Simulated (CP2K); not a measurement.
# Inner-shell spectrum of beta-propiolactone, part 2 of 2

Where do the core excitations of beta-propiolactone lie (C K edge), and which settings decide that?

CP2K 2026.2; core excitations of beta-propiolactone by linear-response TDDFT with core-valence separation.

So far. Step 2 (Relaxing the start structure): The optimisation converged. Bond lengths (Å): O1–C2 1.202, C2–C3 1.528, C2–O5 1.394, C3–C4 1.534, C4–O5 1.491, C–H 1.095.

## Step 4: GW2X correction, C K edge

Level of this step: core excitations by linear-response TDDFT with core-valence separation, all-electron GAPW, PBEh(45%), GW2X correction of the core level (CP2K).

Changed: GW2X switched on. The orbitals of the earlier run with this functional and basis are copied in, so most of the SCF is skipped.

The input, run.inp:

```
&GLOBAL
  PROJECT mol
  RUN_TYPE ENERGY
  PRINT_LEVEL LOW
  PREFERRED_DIAG_LIBRARY SCALAPACK
&END GLOBAL
&FORCE_EVAL
  &DFT
    BASIS_SET_FILE_NAME EMSL_BASIS_SETS
    POTENTIAL_FILE_NAME POTENTIAL
    AUTO_BASIS RI_XAS MEDIUM
    CHARGE 0
    &MGRID
      CUTOFF 300
      REL_CUTOFF 50
      NGRIDS 5
    &END MGRID
    &QS
      METHOD GAPW
    &END QS
    &POISSON
      PERIODIC NONE
      PSOLVER WAVELET
    &END POISSON
    &SCF
      SCF_GUESS RESTART
      EPS_SCF 1.0E-07
      MAX_SCF 60
    &END SCF
    &XC
      &XC_FUNCTIONAL
        &HYB_GGA_XC_PBEH
          _BETA 0.45
        &END HYB_GGA_XC_PBEH
      &END XC_FUNCTIONAL
      &HF
        FRACTION 0.45
        &MEMORY
          MAX_MEMORY 6000
        &END MEMORY
      &END HF
    &END XC
    &XAS_TDP
      &DONOR_STATES
        DEFINE_EXCITED BY_INDEX
        ATOM_LIST 2 3 4
        STATE_TYPES 1s 1s 1s
        N_SEARCH 5
        LOCALIZE
      &END DONOR_STATES
      TAMM_DANCOFF T
      N_EXCITED 30
      GRID C 150 200
      &KERNEL
        RI_REGION 3
        &XC_FUNCTIONAL
          &HYB_GGA_XC_PBEH
            _BETA 0.45
          &END HYB_GGA_XC_PBEH
        &END XC_FUNCTIONAL
        &EXACT_EXCHANGE
          FRACTION 0.45
        &END EXACT_EXCHANGE
      &END KERNEL
      &GW2X
      &END GW2X
    &END XAS_TDP
    &LOCALIZE
    &END LOCALIZE
  &END DFT
  &SUBSYS
    &CELL
      ABC 12 12 12
      PERIODIC NONE
    &END CELL
    &TOPOLOGY
      &CENTER_COORDINATES
      &END CENTER_COORDINATES
    &END TOPOLOGY
    &COORD
      O     2.338986    0.100196    0.411439
      C     1.158324   -0.061129    0.252389
      C    -0.036482    0.708355   -0.309965
      C    -0.832349   -0.546431    0.069463
      O     0.408483   -1.185086    0.593911
      H    -0.272990    1.622291    0.245987
      H     0.041713    0.936212   -1.378408
      H    -1.567399   -0.437285    0.874141
      H    -1.238285   -1.137122   -0.758957
    &END COORD
    &KIND O
      BASIS_SET aug-cc-pVDZ
      POTENTIAL ALL
    &END KIND
    &KIND C
      BASIS_SET aug-cc-pVDZ
      POTENTIAL ALL
    &END KIND
    &KIND H
      BASIS_SET aug-cc-pVDZ
      POTENTIAL ALL
    &END KIND
  &END SUBSYS
&END FORCE_EVAL
```

Run with:

```bash
> OMP_NUM_THREADS=4 cp2k.psmp -i run.inp -o run.out
```

Numbers of over 12 decimals in the logs are rounded to 6 here.

Output:

```text
 [... SCF ...]
 Total energy:                                              -266.907964
 [...]
  # Start of calculations for donor state of type 1s for atom   3 of kind C
    The following localized MO(s) have been associated with the donor state(s)
    based on the overlap with the components of a minimal STO basis:
                                             Spin   MO index     overlap(sum)
                                                1          5          0.99084
    The next best overlap for spin 1 is 0.00000 for MO with index    1
    Mulliken population analysis retricted to the associated MO(s) yields:
                                                  Spin  MO index     charge
                                                     1         5      0.991
    - GW2X correction for donor MO with spin  1 and MO index    5:
                             iteration                convergence (eV)
                                     1                       11.505679
                                     2                        1.318381
                                     3                        0.008528
      Final GW2X shift for this donor MO (eV):   6.262444
    Calculations done:
    First singlet XAS excitation energy (eV):                290.219308
    Ionization potentials for XPS (GW2X):                    293.274419
  # Start of calculations for donor state of type 1s for atom   4 of kind C
    The following localized MO(s) have been associated with the donor state(s)
    based on the overlap with the components of a minimal STO basis:
                                             Spin   MO index     overlap(sum)
                                                1          4          0.99353
    The next best overlap for spin 1 is 0.00000 for MO with index    1
    Mulliken population analysis retricted to the associated MO(s) yields:
                                                  Spin  MO index     charge
                                                     1         4      0.994
    - GW2X correction for donor MO with spin  1 and MO index    4:
                             iteration                convergence (eV)
                                     1                       11.440475
[...]
Final GW2X shift for this donor MO (eV):   6.315225
    Calculations done:
    First singlet XAS excitation energy (eV):                291.004540
    Ionization potentials for XPS (GW2X):                    294.504391
  # Computing the RI 3-center Exchange integrals for batch    2(/   2) of 1 atoms of kind: C
  # Start of calculations for donor state of type 1s for atom   2 of kind C
    The following localized MO(s) have been associated with the donor state(s)
    based on the overlap with the components of a minimal STO basis:
                                             Spin   MO index     overlap(sum)
                                                1          3          1.00025
    The next best overlap for spin 1 is 0.00000 for MO with index    1
    Mulliken population analysis retricted to the associated MO(s) yields:
                                                  Spin  MO index     charge
                                                     1         3      1.001
    - GW2X correction for donor MO with spin  1 and MO index    3:
                             iteration                convergence (eV)
[...]
2                        1.198402
                                     3                        0.006781
      Final GW2X shift for this donor MO (eV):   6.666606
    Calculations done:
    First singlet XAS excitation energy (eV):                290.234962
    Ionization potentials for XPS (GW2X):                    296.660330
  !===========================================================================!
  !     End of TDDFPT driven X-rays absorption spectroscopy calculations      !
  !===========================================================================!
 ENERGY| Total FORCE_EVAL ( QS ) energy [hartree]           -265.659533
```

Run time: 17 s. Hardware: 4 threads of Arm Neoverse V1, shared host; peak memory 1.6 GiB.

The closing ENERGY line (-265.660 Ha) differs from the SCF total energy (-266.908 Ha); it is printed after the GW2X step and isn't used here.

Against PBEh(45%) in aug-cc-pVDZ, the leading lines move by +6.67 eV (C2, to 290.24), +6.27 eV (C3, to 290.79) and +6.31 eV (C4, to 291.00).

```csv
atom,GW2X shift (eV),core ionisation energy (eV),leading line (eV),term value (eV)
C2,6.67,296.66,290.24,6.42
C3,6.26,293.27,290.79,2.48
C4,6.32,294.50,291.00,3.50
```

## Step 5: Another functional, C K edge

Changed: functional from PBEh(45%) to PBE0.

The input, run.inp:

```
&GLOBAL
  PROJECT mol
  RUN_TYPE ENERGY
  PRINT_LEVEL LOW
  PREFERRED_DIAG_LIBRARY SCALAPACK
&END GLOBAL
&FORCE_EVAL
  &DFT
    BASIS_SET_FILE_NAME EMSL_BASIS_SETS
    POTENTIAL_FILE_NAME POTENTIAL
    AUTO_BASIS RI_XAS MEDIUM
    CHARGE 0
    &MGRID
      CUTOFF 300
      REL_CUTOFF 50
      NGRIDS 5
    &END MGRID
    &QS
      METHOD GAPW
    &END QS
    &POISSON
      PERIODIC NONE
      PSOLVER WAVELET
    &END POISSON
    &SCF
      SCF_GUESS ATOMIC
      EPS_SCF 1.0E-07
      MAX_SCF 60
    &END SCF
    &XC
      &XC_FUNCTIONAL
        &HYB_GGA_XC_PBEH
        &END HYB_GGA_XC_PBEH
      &END XC_FUNCTIONAL
      &HF
        FRACTION 0.25
        &MEMORY
          MAX_MEMORY 6000
        &END MEMORY
      &END HF
    &END XC
    &XAS_TDP
      &DONOR_STATES
        DEFINE_EXCITED BY_INDEX
        ATOM_LIST 2 3 4
        STATE_TYPES 1s 1s 1s
        N_SEARCH 5
        LOCALIZE
      &END DONOR_STATES
      TAMM_DANCOFF T
      N_EXCITED 30
      GRID C 150 200
      &KERNEL
        RI_REGION 3
        &XC_FUNCTIONAL
          &HYB_GGA_XC_PBEH
          &END HYB_GGA_XC_PBEH
        &END XC_FUNCTIONAL
        &EXACT_EXCHANGE
          FRACTION 0.25
        &END EXACT_EXCHANGE
      &END KERNEL
    &END XAS_TDP
    &LOCALIZE
    &END LOCALIZE
  &END DFT
  &SUBSYS
    &CELL
      ABC 12 12 12
      PERIODIC NONE
    &END CELL
    &TOPOLOGY
      &CENTER_COORDINATES
      &END CENTER_COORDINATES
    &END TOPOLOGY
    &COORD
      O     2.338986    0.100196    0.411439
      C     1.158324   -0.061129    0.252389
      C    -0.036482    0.708355   -0.309965
      C    -0.832349   -0.546431    0.069463
      O     0.408483   -1.185086    0.593911
      H    -0.272990    1.622291    0.245987
      H     0.041713    0.936212   -1.378408
      H    -1.567399   -0.437285    0.874141
      H    -1.238285   -1.137122   -0.758957
    &END COORD
    &KIND O
      BASIS_SET aug-cc-pVDZ
      POTENTIAL ALL
    &END KIND
    &KIND C
      BASIS_SET aug-cc-pVDZ
      POTENTIAL ALL
    &END KIND
    &KIND H
      BASIS_SET aug-cc-pVDZ
      POTENTIAL ALL
    &END KIND
  &END SUBSYS
&END FORCE_EVAL
```

Output:

```text
 [... SCF ...]
 Total energy:                                              -266.899258
 [...]
  # Start of calculations for donor state of type 1s for atom   3 of kind C
    The following localized MO(s) have been associated with the donor state(s)
    based on the overlap with the components of a minimal STO basis:
                                             Spin   MO index     overlap(sum)
                                                1          5          0.98922
[...]
Mulliken population analysis retricted to the associated MO(s) yields:
                                                  Spin  MO index     charge
                                                     1         3      1.001
    Calculations done:
    First singlet XAS excitation energy (eV):                278.610626
  !===========================================================================!
  !     End of TDDFPT driven X-rays absorption spectroscopy calculations      !
  !===========================================================================!
 ENERGY| Total FORCE_EVAL ( QS ) energy [hartree]           -266.899258
```

It took 38 s on 4 threads; peak memory 1.6 GiB; 1.8 min of CPU time.

Against PBEh(45%) in aug-cc-pVDZ, the leading lines move by -4.96 eV (C2, to 278.61) and -5.55 eV (C4, to 279.14); the strength of C2's goes from 0.0757 to 0.0628. For C3 the rule picks another line of the list in the two runs, so no shift is given. The next line of C2 over the strength cut lies 2.93 eV higher, against 4.51.

## Step 6: Another basis, C K edge

Changed: basis from aug-cc-pVDZ to pc-2.

The input, run.inp:

```
&GLOBAL
  PROJECT mol
  RUN_TYPE ENERGY
  PRINT_LEVEL LOW
  PREFERRED_DIAG_LIBRARY SCALAPACK
&END GLOBAL
&FORCE_EVAL
  &DFT
    BASIS_SET_FILE_NAME EMSL_BASIS_SETS
    POTENTIAL_FILE_NAME POTENTIAL
    AUTO_BASIS RI_XAS MEDIUM
    CHARGE 0
    &MGRID
      CUTOFF 300
      REL_CUTOFF 50
      NGRIDS 5
    &END MGRID
    &QS
      METHOD GAPW
    &END QS
    &POISSON
      PERIODIC NONE
      PSOLVER WAVELET
    &END POISSON
    &SCF
      SCF_GUESS ATOMIC
      EPS_SCF 1.0E-07
      MAX_SCF 60
    &END SCF
    &XC
      &XC_FUNCTIONAL
        &HYB_GGA_XC_PBEH
          _BETA 0.45
        &END HYB_GGA_XC_PBEH
      &END XC_FUNCTIONAL
      &HF
        FRACTION 0.45
        &MEMORY
          MAX_MEMORY 6000
        &END MEMORY
      &END HF
    &END XC
    &XAS_TDP
      &DONOR_STATES
        DEFINE_EXCITED BY_INDEX
        ATOM_LIST 2 3 4
        STATE_TYPES 1s 1s 1s
        N_SEARCH 5
        LOCALIZE
      &END DONOR_STATES
      TAMM_DANCOFF T
      N_EXCITED 30
      GRID C 150 200
      &KERNEL
        RI_REGION 3
        &XC_FUNCTIONAL
          &HYB_GGA_XC_PBEH
            _BETA 0.45
          &END HYB_GGA_XC_PBEH
        &END XC_FUNCTIONAL
        &EXACT_EXCHANGE
          FRACTION 0.45
        &END EXACT_EXCHANGE
      &END KERNEL
    &END XAS_TDP
    &LOCALIZE
    &END LOCALIZE
  &END DFT
  &SUBSYS
    &CELL
      ABC 12 12 12
      PERIODIC NONE
    &END CELL
    &TOPOLOGY
      &CENTER_COORDINATES
      &END CENTER_COORDINATES
    &END TOPOLOGY
    &COORD
      O     2.338986    0.100196    0.411439
      C     1.158324   -0.061129    0.252389
      C    -0.036482    0.708355   -0.309965
      C    -0.832349   -0.546431    0.069463
      O     0.408483   -1.185086    0.593911
      H    -0.272990    1.622291    0.245987
      H     0.041713    0.936212   -1.378408
      H    -1.567399   -0.437285    0.874141
      H    -1.238285   -1.137122   -0.758957
    &END COORD
    &KIND O
      BASIS_SET pc-2
      POTENTIAL ALL
    &END KIND
    &KIND C
      BASIS_SET pc-2
      POTENTIAL ALL
    &END KIND
    &KIND H
      BASIS_SET pc-2
      POTENTIAL ALL
    &END KIND
  &END SUBSYS
&END FORCE_EVAL
```

Output:

```text
 [... SCF ...]
 Total energy:                                              -266.974225
 [...]
  # Start of calculations for donor state of type 1s for atom   3 of kind C
    The following localized MO(s) have been associated with the donor state(s)
    based on the overlap with the components of a minimal STO basis:
                                             Spin   MO index     overlap(sum)
                                                1          5          0.99851
[...]
Mulliken population analysis retricted to the associated MO(s) yields:
                                                  Spin  MO index     charge
                                                     1         3      0.999
    Calculations done:
    First singlet XAS excitation energy (eV):                283.314848
  !===========================================================================!
  !     End of TDDFPT driven X-rays absorption spectroscopy calculations      !
  !===========================================================================!
 ENERGY| Total FORCE_EVAL ( QS ) energy [hartree]           -266.974225
```

Elapsed: 52 s, on 4 threads; peak memory 2.2 GiB; 2.5 min of CPU time.

Against PBEh(45%) in aug-cc-pVDZ, the leading lines move by -0.26 eV (C2, to 283.31), -0.03 eV (C3, to 284.49) and -0.24 eV (C4, to 284.45); the strength of C2's goes from 0.0757 to 0.0799. The next line of C2 over the strength cut lies 4.85 eV higher, against 4.51.

| atom | energy (eV) | states | strength, one atom |
| --- | --- | --- | --- |
| C2 (bonded to C and 2 O) | 283.31 | 1 | 0.0799 |
|  | 288.16 | 1 | 0.0179 |
|  | 288.29 | 1 | 0.0123 |
|  | 289.09 | 1 | 0.0126 |
| C3 (bonded to 2 C and 2 H) | 283.70 | 1 | 0.0043 |
|  | 284.49 | 1 | 0.0139 |
|  | 284.93 | 1 | 0.0261 |
|  | 285.43 | 1 | 0.0263 |
| C4 (bonded to C, O and 2 H) | 284.45 | 1 | 0.0573 |
|  | 285.69 | 1 | 0.0091 |
|  | 285.76 | 1 | 0.0098 |
|  | 286.43 | 1 | 0.0255 |

## Step 7: A changed run, C K edge

In this try the input is made faulty on purpose, to show what that does.

The input, run.inp:

```
&GLOBAL
  PROJECT mol
  RUN_TYPE ENERGY
  PRINT_LEVEL LOW
  PREFERRED_DIAG_LIBRARY SCALAPACK
&END GLOBAL
&FORCE_EVAL
  &DFT
    BASIS_SET_FILE_NAME EMSL_BASIS_SETS
    POTENTIAL_FILE_NAME POTENTIAL
    AUTO_BASIS RI_XAS MEDIUM
    CHARGE 0
    &MGRID
      CUTOFF 300
      REL_CUTOFF 50
      NGRIDS 5
    &END MGRID
    &QS
      METHOD GAPW
    &END QS
    &POISSON
      PERIODIC NONE
      PSOLVER WAVELET
    &END POISSON
    &SCF
      SCF_GUESS RESTART
      EPS_SCF 1.0E-07
      MAX_SCF 60
    &END SCF
    &XC
      &XC_FUNCTIONAL
        &HYB_GGA_XC_PBEH
          _BETA 0.45
        &END HYB_GGA_XC_PBEH
      &END XC_FUNCTIONAL
      &HF
        FRACTION 0.45
        &MEMORY
          MAX_MEMORY 6000
        &END MEMORY
      &END HF
    &END XC
    &XAS_TDP
      &DONOR_STATES
        DEFINE_EXCITED BY_INDEX
        ATOM_LIST 2 3 4
        STATE_TYPES 1s 1s 1s
        N_SEARCH 5
        LOCALIZE
      &END DONOR_STATES
      TAMM_DANCOFF T
      N_EXCITED 30
      GRID C 150 200
      &KERNEL
        RI_REGION 3
        &XC_FUNCTIONAL
          &HYB_GGA_XC_PBEH
            _BETA 0.45
          &END HYB_GGA_XC_PBEH
        &END XC_FUNCTIONAL
      &END KERNEL
    &END XAS_TDP
    &LOCALIZE
    &END LOCALIZE
  &END DFT
  &SUBSYS
    &CELL
      ABC 12 12 12
      PERIODIC NONE
    &END CELL
    &TOPOLOGY
      &CENTER_COORDINATES
      &END CENTER_COORDINATES
    &END TOPOLOGY
    &COORD
      O     2.338986    0.100196    0.411439
      C     1.158324   -0.061129    0.252389
      C    -0.036482    0.708355   -0.309965
      C    -0.832349   -0.546431    0.069463
      O     0.408483   -1.185086    0.593911
      H    -0.272990    1.622291    0.245987
      H     0.041713    0.936212   -1.378408
      H    -1.567399   -0.437285    0.874141
      H    -1.238285   -1.137122   -0.758957
    &END COORD
    &KIND O
      BASIS_SET aug-cc-pVDZ
      POTENTIAL ALL
    &END KIND
    &KIND C
      BASIS_SET aug-cc-pVDZ
      POTENTIAL ALL
    &END KIND
    &KIND H
      BASIS_SET aug-cc-pVDZ
      POTENTIAL ALL
    &END KIND
  &END SUBSYS
&END FORCE_EVAL
```

Output:

```text
 [... SCF ...]
 Total energy:                                              -266.907964
 [...]
  # Start of calculations for donor state of type 1s for atom   3 of kind C
    The following localized MO(s) have been associated with the donor state(s)
    based on the overlap with the components of a minimal STO basis:
                                             Spin   MO index     overlap(sum)
                                                1          5          0.99084
[...]
Mulliken population analysis retricted to the associated MO(s) yields:
                                                  Spin  MO index     charge
                                                     1         3      1.001
    Calculations done:
    First singlet XAS excitation energy (eV):                290.065334
  !===========================================================================!
  !     End of TDDFPT driven X-rays absorption spectroscopy calculations      !
  !===========================================================================!
 ENERGY| Total FORCE_EVAL ( QS ) energy [hartree]           -266.907964
```

Elapsed: 16 s, on 4 threads; peak memory 1.6 GiB.

The input has a fault: exact exchange is left out of the kernel though the ground state has it. Against PBEh(45%) in aug-cc-pVDZ, the leading line moves by +5.89 eV, to 290.41 eV; the strength of C3's goes from 0.0095 to 0.0034, so the two may not be the same state. For C2 and C4 the rule picks another line of the list in the two runs, so no shift is given. The next line of C3 over the strength cut lies 0.92 eV higher, against 0.56.

Exact exchange in the kernel carries most of the electron–hole attraction. Without it the lines fall back towards bare orbital-energy differences, higher up and mixed.

```
                       atom  energy (eV)  states  strength, one atom
   C2 (bonded to C and 2 O)       290.58       1              0.0037
                                  291.26       1              0.0223
                                  291.57       1              0.0071
                                  292.67       1              0.0056
 C3 (bonded to 2 C and 2 H)       290.02       1              0.0018
                                  290.41       1              0.0034
                                  291.33       1              0.0039
                                  291.60       1              0.0047
C4 (bonded to C, O and 2 H)       289.24       1              0.0016
                                  291.61       1              0.0046
                                  292.19       1              0.0090
                                  292.38       1              0.0022
```

## Step 8: The C K edge level by level

| level | exact exchange (%) | C2 (eV) | C3 (eV) | C4 (eV) |
| --- | --- | --- | --- | --- |
| PBE0 | 25 | 278.61 | 278.85* | 279.14 |
| PBEh(45%) | 45 | 283.57 | 284.52* | 284.69 |
| PBEh(45%) + GW2X | 45 | 290.24 | 290.79* | 291.00 |

Leading lines; a star marks one with a weaker line over the strength cut below it.

## Step 9: Results

| Property | Result |
| --- | --- |
| C 1s ionisation energy, PBEh(45%) + GW2X | C2 296.66, C3 293.27 and C4 294.50 eV |
| C K edge, leading lines, PBEh(45%) + GW2X | C2 290.24 eV, C3 290.79 eV and C4 291.00 eV |

In words: At the C K edge the leading line of C2 moves from 278.6 eV (PBE0) to 283.6 eV (PBEh(45%)); with GW2X it lies at 290.2 eV (PBEh(45%)). At PBEh(45%) + GW2X the leading lines run from C2 (bonded to C and 2 O) to C4 (bonded to C, O and 2 H) over 0.76 eV. Lines are vertical, at one geometry, with no vibrational structure. GW2X ionisation energies and lines can be off by 1 to 2 eV either way, and a good line position may hide errors that cancel. These values hold no scalar relativity, about 0.1 eV for C 1s. Rydberg lines, and the discretised continuum above threshold, depend on the basis and the box.

[Banner, clock and machine lines of the logs are left out without a mark of their own.]

[Logs are printed without paths, hosts, clocks, repeated set-up lines and the standing remarks that a program may print on its own settings, such as how far it seeks lower states.]

[Hosts, paths, dates, database ids (printed as entryN), source tags and the programs' standing remarks are cut or masked in the printed files.]
